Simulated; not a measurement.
Entries from a set of simulations; values are calculated unless marked as measured.

```xyz
14
Lattice="2.984 0.000 0.000 -1.492 2.584 0.000 0.000 0.000 35.432" Properties=species:S:1:pos:R:3 subject="VGe2N4 bilayer (AB) in a perpendicular field" method="plane-wave DFT, PBE-D3(BJ), built-in PAW (and 3 further levels or steps)" program="unnamed code" settings_of_one_run="cutoff 420 eV, 18×18×1 k-mesh, Fermi-Dirac occupations, smearing width 0.02585 eV, collinear spin, 2 layers, stack VGe2N4 bilayer (AB), PAW set soft 2, starting moments on N and V, summing to 1.3 μB" cost="10 runs, 11 min in all on 4 threads of AMD EPYC 9R45 (Zen 5), shared host (the runs of this entry)" notes="The run is spin-polarised, with a total moment of 1.98 μB a cell (absolute 2.43). The program’s warnings: xc potential rough in thin density. Semilocal functionals give gaps that are too small, and excitons are not included. Spin-orbit coupling is left out. The outer anions sit over the metal atoms, one of several polytypes of such layers and not the lowest for every compound." gap_without_field="0.0987 eV" ionisation_energy_upper_face="5.79 eV" electron_affinity_upper_face="5.69 eV" equivalent_conductor_thickness_atoms_held="18.2 Å" equivalent_conductor_thickness_atoms_relaxed="18.6 Å"
N     0.000    0.000    9.000
Ge    0.000    1.723    9.650
N     0.000    1.723   11.527
V     0.000    0.000   12.660
N     0.000    1.723   13.791
Ge    0.000    1.723   15.668
N     0.000    0.000   16.310
N     0.000    1.723   19.119
Ge    1.492    0.861   19.766
N     1.492    0.861   21.641
V     0.000    1.723   22.773
N     1.492    0.861   23.905
Ge    1.492    0.861   25.783
N     0.000    1.723   26.432
```

[Logs are printed without paths, hosts, clocks, repeated set-up lines and the standing remarks that a program may print on its own settings, such as how far it seeks lower states.]

[Hosts, paths, dates, database ids (printed as entryN), source tags and the programs' standing remarks are cut or masked in the printed files.]

[Maps of the electrostatic potential energy from the program leave out the sawtooth potential of an applied field or a dipole correction, so their vacuum need not be flat; planar profiles and work functions include it.]
